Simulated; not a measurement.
# Metal on semiconductor: SiC/ZrB2, part 2 of 5

Wanted: barrier heights, local density of states and T(E) for SiC/ZrB2. The semiconductor is SiC zinc blende(111), undoped, with its far face capped by hydrogen, and the metal is ZrB2 AlB2(0001), in direct contact. After relaxation the nearest pair at the metal is B–Si at 2.66 Å, at a slant, too long for a bond. The common net has a side of 3.097 Å, which strains the semiconductor by +0.0 % and the metal by -2.6 %, against typed lattice constants near PBE's. The first steps treat the bulk crystals alone.

PBE DFT, plane waves, PAW files (the session's first sound run).

So far. Step 2 (The strained electrode, 6 atoms, electrode SiC zinc …): Little changed from the start: no atom moved by 0.005 Å and no cell edge by 0.1 %.

**4. Relaxation**

System of this step: SiC/ZrB2. The cell holds 21 atoms: 6 C, 6 Si, 6 B, 2 Zr and 1 H. Cell: a = 3.097 Å, b = 3.097 Å, c = 37.630 Å, α = 90.0°, β = 90.0°, γ = 120.0°. Vacuum lies along c.

The bonds at the contact set its dipole, and with it the barrier heights, so the interface is relaxed first in a short slab. The dipole correction removes the field between the unlike outer faces.

Input file input.yaml:

```yaml
crystal:
  lattice:
    - [3.097, 0.0, 0.0]
    - [-1.5485, 2.6820806755, 0.0]
    - [0.0, 0.0, 37.6296223755]
  atoms:
    - { symbol: C, position: [0.0, 0.0, 0.2125984662] }
    - { symbol: Si, position: [0.33333333, 0.66666667, 0.2293995062] }
    - { symbol: C, position: [0.33333333, 0.66666667, 0.2798026263] }
    - { symbol: Si, position: [0.66666667, 0.33333333, 0.2966036663] }
    - { symbol: C, position: [0.66666667, 0.33333333, 0.3470067864] }
    - { symbol: Si, position: [0.0, 0.0, 0.3638078264] }
    - { symbol: C, position: [0.0, 0.0, 0.4148314583] }
    - { symbol: Si, position: [0.33333333, 0.66666667, 0.4316324983] }
    - { symbol: C, position: [0.33333333, 0.66666667, 0.4820356184] }
    - { symbol: Si, position: [0.66666667, 0.33333333, 0.4988366584] }
    - { symbol: C, position: [0.66666667, 0.33333333, 0.5492397785] }
    - { symbol: Si, position: [0.0, 0.0, 0.5660408185] }
    - { symbol: B, position: [0.33333333, 0.66666667, 0.5952731076] }
    - { symbol: B, position: [0.66666667, 0.33333333, 0.5952731076] }
    - { symbol: Zr, position: [0.0, 0.0, 0.6433052142] }
    - { symbol: B, position: [0.33333333, 0.66666667, 0.6913373207] }
    - { symbol: B, position: [0.66666667, 0.33333333, 0.6913373207] }
    - { symbol: Zr, position: [0.0, 0.0, 0.7393694273] }
    - { symbol: B, position: [0.33333333, 0.66666667, 0.7874015338] }
    - { symbol: B, position: [0.66666667, 0.33333333, 0.7874015338] }
    - { symbol: H, position: [0.0, 0.0, 0.1833661771] }
kpoints:
  mp_grid: { grid: [8, 8, 1] }
scf:
  occupations: { method: fermi_dirac, width: 0.1 }
  max_iter: 150
hamiltonian:
  xc: pbe
efield:
  axis: 3
  dipole_correction: true
relax:
  f_tol: 0.04
  max_steps: 60
output:
  forces: true
```

Run with:

```bash
> dft run input.yaml --threads 4 --pin off --max-ram 12288MiB --backend cpu --events-out ev --progress --plain --runs-dir out
```

Numbers of over 12 decimals in the logs are rounded to 6 here.

The program printed:

```text
[...]
Crystal: 21 atoms, lattice volume = 312.567 Å³
Basis set: ecut = 420 eV, 6065 PW (Γ), exchange–correlation on 48×48×512 points (8 copies of the dense FFT grid, shifted against one another)
Bands: 67, of which v1, the nominal top of the filled ones, is band 46 counted from 1 (45 counted from 0)
Symmetry: 6 space group operations
[...]
k-points: 10 of 64 (time reversal used)
[...]
SCF iter   1: F=—  HF=-14641.852530 eV  |F-HF|=—  |Δ(HF+E_count)|=         —  Δρ=6.95e-3  dr2=7.21e0  ethr=1.77e-3  p=-0.137 e·Å  D=-7.93e-2 V/Å  ΔV_dip=2.98 eV  dr2_dipole=2.31e0  V_vac-E_F(+/−)=6.07/3.08 eV  ⟨swp⟩=13.0  Hψ=4696  notcnv=0  defer=40
efield: sawtooth ramp at fractional position 0.9354 (placed from the atoms, in the widest stretch of the axis that holds none; the zero of the levels goes with the place), width 0.1000; the density the first Hamiltonian is built on has a dipole p = -0.137 e·Å; the dipole correction subtracts the counter field D = -7.93e-2 V/Å, which shifts the + side's vacuum level by +2.98 eV against the − side's; the planar-averaged density in the ramp window peaks in size at 1.7e-4 e/Å³
[...]
SCF iter   2: F=—  HF=-14642.716777 eV  |F-HF|=—  |Δ(HF+E_count)|=   8.64e-1  Δρ=2.16e-2  dr2=4.47e1  ethr=1.77e-3  p=0.011 e·Å  D=6.29e-3 V/Å  ΔV_dip=-0.24 eV  dr2_dipole=3.57e1  V_vac-E_F(+/−)=6.11/6.34 eV  ⟨swp⟩=4.0  Hψ=1213  notcnv=0  defer=109  recentre
[...]
SCF iter  11: F=-14641.598534 eV  HF=-14641.598546 eV  |F-HF|=1.21e-5  |Δ(HF+E_count)|=   1.31e-6  Δρ=3.28e-5  dr2=1.14e-5  ethr=4.40e-8  p=-0.162 e·Å  D=-9.39e-2 V/Å  ΔV_dip=3.53 eV  dr2_dipole=3.43e-6  V_vac-E_F(+/−)=6.20/2.66 eV  ⟨swp⟩=3.8  Hψ=2526  notcnv=0
SCF 1 converged in 11 iterations: F = -14641.598534 eV  dr2 = 1.14e-5
[...]
relax step   1: F+E_penalty+E_count = -14641.59853358 eV  Δ(F+E_penalty+E_count) = +0.000e0 eV  max|allowed force component| = 5.021e0 eV/Å  Δτ_max = 0.0000 Å  (11 SCF iters, dr2 threshold 4.00e-5 eV, accepted)
[...]
SCF iter   1: F=—  HF=-14642.825514 eV  |F-HF|=—  |Δ(HF+E_count)|=         —  Δρ=1.13e-2  dr2=3.01e0  ethr=3.10e-3  p=-0.162 e·Å  D=-9.39e-2 V/Å  ΔV_dip=3.53 eV  dr2_dipole=3.36e-1  V_vac-E_F(+/−)=6.17/2.64 eV  ⟨swp⟩=4.1  Hψ=1952  notcnv=0  defer=49
efield: sawtooth ramp at fractional position 0.9354 (handed on by an earlier solve), width 0.1000; the density the first Hamiltonian is built on has a dipole p = -0.162 e·Å; the dipole correction subtracts the counter field D = -9.39e-2 V/Å, which shifts the + side's vacuum level by +3.53 eV against the − side's; the planar-averaged density in the ramp window peaks in size at 3.0e-6 e/Å³
[...]
SCF iter   2: F=—  HF=-14642.675734 eV  |F-HF|=—  |Δ(HF+E_count)|=   1.50e-1  Δρ=7.93e-3  dr2=8.22e-1  ethr=3.10e-3  p=-0.203 e·Å  D=-1.18e-1 V/Å  ΔV_dip=4.43 eV  dr2_dipole=1.54e-1  V_vac-E_F(+/−)=6.05/1.62 eV  ⟨swp⟩=3.2  Hψ=1166  notcnv=0  defer=87
[...]
SCF iter   8: F=-14642.540260 eV  HF=-14642.540271 eV  |F-HF|=1.06e-5  |Δ(HF+E_count)|=   1.29e-6  Δρ=6.46e-5  dr2=2.33e-5  ethr=1.10e-7  p=-0.162 e·Å  D=-9.36e-2 V/Å  ΔV_dip=3.52 eV  dr2_dipole=4.90e-6  V_vac-E_F(+/−)=6.00/2.47 eV  ⟨swp⟩=3.9  Hψ=2654  notcnv=0
SCF 2 converged in 8 iterations: F = -14642.540260 eV  dr2 = 2.33e-5
relax step   2: F+E_penalty+E_count = -14642.54026030 eV  Δ(F+E_penalty+E_count) = -9.417e-1 eV  max|allowed force component| = 2.341e0 eV/Å  Δτ_max = 0.1808 Å  (8 SCF iters, dr2 threshold 1.00e-4 eV, accepted)
SCF iter   1: F=—  HF=-14643.562986 eV  |F-HF|=—  |Δ(HF+E_count)|=         —  Δρ=1.59e-2  dr2=4.93e0  ethr=3.10e-3  p=-0.162 e·Å  D=-9.36e-2 V/Å  ΔV_dip=3.52 eV  dr2_dipole=9.98e-1  V_vac-E_F(+/−)=6.03/2.51 eV  ⟨swp⟩=5.4  Hψ=2400  notcnv=0  defer=73
[...]
SCF iter   8: F=-14643.162603 eV  HF=-14643.162612 eV  |F-HF|=9.00e-6  |Δ(HF+E_count)|=   6.71e-6  Δρ=6.78e-5  dr2=2.54e-5  ethr=1.10e-7  p=-0.163 e·Å  D=-9.44e-2 V/Å  ΔV_dip=3.55 eV  dr2_dipole=1.36e-6  V_vac-E_F(+/−)=5.96/2.41 eV  ⟨swp⟩=3.7  Hψ=2612  notcnv=0
SCF 3 converged in 8 iterations: F = -14643.162603 eV  dr2 = 2.54e-5
relax step   3: F+E_penalty+E_count = -14643.16260288 eV  Δ(F+E_penalty+E_count) = -6.223e-1 eV  max|allowed force component| = 2.262e0 eV/Å  Δτ_max = 0.1922 Å  (8 SCF iters, dr2 threshold 1.00e-4 eV, accepted)
[...]
relax step   4: F+E_penalty+E_count = -14643.73012695 eV  Δ(F+E_penalty+E_count) = -5.675e-1 eV  max|allowed force component| = 2.109e0 eV/Å  Δτ_max = 0.2000 Å  (12 SCF iters, dr2 threshold 1.00e-4 eV, accepted)
[...]
relax step   5: F+E_penalty+E_count = -14644.19960713 eV  Δ(F+E_penalty+E_count) = -4.695e-1 eV  max|allowed force component| = 1.212e0 eV/Å  Δτ_max = 0.1942 Å  (9 SCF iters, dr2 threshold 1.00e-4 eV, accepted)
[...]
relax step   6: F+E_penalty+E_count = -14644.42360063 eV  Δ(F+E_penalty+E_count) = -2.240e-1 eV  max|allowed force component| = 2.784e-1 eV/Å  Δτ_max = 0.2000 Å  (18 SCF iters, dr2 threshold 1.00e-4 eV, accepted)
[...]
relax step   7: F+E_penalty+E_count = -14644.43289569 eV  Δ(F+E_penalty+E_count) = -9.295e-3 eV  max|allowed force component| = 1.324e-1 eV/Å  Δτ_max = 0.0486 Å  (9 SCF iters, dr2 threshold 4.85e-6 eV, accepted)
[...]
relax step   8: F+E_penalty+E_count = -14644.43447694 eV  Δ(F+E_penalty+E_count) = -1.581e-3 eV  max|allowed force component| = 5.905e-2 eV/Å  Δτ_max = 0.0176 Å  (10 SCF iters, accepted)
SCF iter   1: F=—  HF=-14644.434693 eV  |F-HF|=—  |Δ(HF+E_count)|=         —  Δρ=1.79e-4  dr2=6.74e-4  ethr=1.42e-5  p=-0.141 e·Å  D=-8.15e-2 V/Å  ΔV_dip=3.07 eV  dr2_dipole=7.04e-8  V_vac-E_F(+/−)=6.03/2.96 eV  ⟨swp⟩=2.3  Hψ=988  notcnv=0  defer=94
[...]
SCF iter   9: F=-14644.434800 eV  HF=-14644.434800 eV  |F-HF|=4.09e-9  |Δ(HF+E_count)|=   3.97e-8  Δρ=1.57e-6  dr2=1.75e-8  ethr=1.10e-10  p=-0.142 e·Å  D=-8.21e-2 V/Å  ΔV_dip=3.09 eV  dr2_dipole=6.50e-9  V_vac-E_F(+/−)=6.03/2.93 eV  ⟨swp⟩=4.7  Hψ=2063  notcnv=0
SCF 9 converged in 9 iterations: F = -14644.434800 eV  dr2 = 1.75e-8
relax step   9: F+E_penalty+E_count = -14644.43480044 eV  Δ(F+E_penalty+E_count) = -3.235e-4 eV  max|allowed force component| = 4.851e-3 eV/Å  Δτ_max = 0.0034 Å  (9 SCF iters, accepted)
SCF converged after 9 iterations
Free energy (F): -14644.434800 eV
[...]
Internal energy: -14644.308633 eV  (E = F + TS)
E sigma→0 (E₀):  -14644.371717 eV
Entropy (-TS):   -0.126167 eV (-6.008 meV/atom)
Fermi energy:    6.121076 eV
Dipole field:    D = -0.082228 V/Å  (p = -0.142036 e·Å, saw-weighted, corrected)
Work function:   Φ+ = 6.0271 eV   Φ− = 2.9330 eV
Levels:          The Fermi level and band energies are counted from a zero that moves with the ramp; work functions are not
[...]
--- Forces (eV/Å), atoms counted from 1 ---
  atom   1  C     -0.00000000     0.00000000    -0.00029683
  atom   2  Si     0.00000000    -0.00000000     0.00035722
  atom   3  C     -0.00000000     0.00000000    -0.00003492
  atom   4  Si     0.00000000    -0.00000000     0.00122128
  atom   5  C     -0.00000000     0.00000000    -0.00100353
  atom   6  Si     0.00000000    -0.00000000     0.00104924
  atom   7  C     -0.00000000     0.00000000    -0.00262670
  atom   8  Si     0.00000000    -0.00000000    -0.00075130
  atom   9  C     -0.00000000     0.00000000    -0.00012265
  atom  10  Si     0.00000000    -0.00000000     0.00123881
  atom  11  C     -0.00000000     0.00000000    -0.00075686
  atom  12  Si     0.00000000    -0.00000000    -0.00073246
  atom  13  B     -0.00000000     0.00000000     0.00085264
  atom  14  B      0.00000000    -0.00000000     0.00072052
  atom  15  Zr     0.00000000    -0.00000000    -0.00139280
  atom  16  B     -0.00000000     0.00000000    -0.00359022
  atom  17  B      0.00000000    -0.00000000     0.00485387
  atom  18  Zr    -0.00000000     0.00000000     0.00055398
  atom  19  B     -0.00000000     0.00000000    -0.00139962
  atom  20  B      0.00000000    -0.00000000     0.00168570
  atom  21  H      0.00000000    -0.00000000     0.00022712
  max |Σ_I F_I| component: 5.25e-5 eV/Å
--- Relaxed structure (9 steps of the walk, 9 accepted, 0 SCFs on fresh bases) ---
  F+E_penalty+E_count = -14644.43480044 eV   max|allowed force component| = 4.851e-3 eV/Å
  atoms:
    - { symbol: C, position: [0, 0, 0.204276] }
    - { symbol: Si, position: [0.333333, 0.666667, 0.220119] }
    - { symbol: C, position: [0.333333, 0.666667, 0.270490] }
    - { symbol: Si, position: [0.666667, 0.333333, 0.287321] }
    - { symbol: C, position: [0.666667, 0.333333, 0.337715] }
    - { symbol: Si, position: [0, 0, 0.354514] }
    - { symbol: C, position: [0, 0, 0.404922] }
    - { symbol: Si, position: [0.333333, 0.666667, 0.421697] }
    - { symbol: C, position: [0.333333, 0.666667, 0.472116] }
    - { symbol: Si, position: [0.666667, 0.333333, 0.488861] }
    - { symbol: C, position: [0.666667, 0.333333, 0.539518] }
    - { symbol: Si, position: [0, 0, 0.558145] }
    - { symbol: B, position: [0.333333, 0.666667, 0.610601] }
    - { symbol: B, position: [0.666667, 0.333333, 0.612564] }
    - { symbol: Zr, position: [0, 0, 0.659175] }
    - { symbol: B, position: [0.333333, 0.666667, 0.706996] }
    - { symbol: B, position: [0.666667, 0.333333, 0.706870] }
    - { symbol: Zr, position: [0, 0, 0.754923] }
    - { symbol: B, position: [0.333333, 0.666667, 0.800097] }
    - { symbol: B, position: [0.666667, 0.333333, 0.800098] }
    - { symbol: H, position: [0, 0, 0.174883] }
```

Wall time 58 s (4 threads of Arm Neoverse V1, shared host); peak memory 0.85 GiB; 3.7 min of CPU time.

Relaxation path:

| step | energy less that of the first step (eV) | largest force component (eV/Å) |
| --- | --- | --- |
| 1 | 0.0000 | 5.0212 |
| 2 | -0.9417 | 2.3414 |
| 3 | -1.5641 | 2.2616 |
| 4 | -2.1316 | 2.1087 |
| 5 | -2.6011 | 1.2123 |
| 6 | -2.8251 | 0.2784 |
| 7 | -2.8344 | 0.1324 |
| 8 | -2.8359 | 0.0591 |
| 9 | -2.8363 | 0.0049 |

The run keeps the 6 symmetry operations that it works with, so distortions that break them were not tested.

The atoms that moved most (Å):

```csv
atom,dx,dy,dz,length
B14,0.000,0.000,0.651,0.651
Zr15,0.000,0.000,0.597,0.597
B16,0.000,0.000,0.589,0.589
Zr18,0.000,0.000,0.585,0.585
B17,0.000,0.000,0.584,0.584
B13,0.000,0.000,0.577,0.577
B20,0.000,0.000,0.478,0.478
B19,0.000,0.000,0.478,0.478
```

This step gave:

```yaml
free_energy: -14644.4348 eV
fermi_energy: 6.121 eV
work_function_upper_face: 6.027 eV
work_function_lower_face: 2.933 eV
dipole_moment: -0.1420 e·Å
dipole_field: -0.08223 V/Å
```

The largest force component on a free atom ends at 0.0049 eV/Å. The work functions of the outer faces are 2.93 and 6.03 eV.

[end of part 2 of 5]

[Logs are printed without paths, hosts, clocks, repeated set-up lines and the standing remarks that a program may print on its own settings, such as how far it seeks lower states.]

[Hosts, paths, dates, database ids (printed as entryN), source tags and the programs' standing remarks are cut or masked in the printed files.]
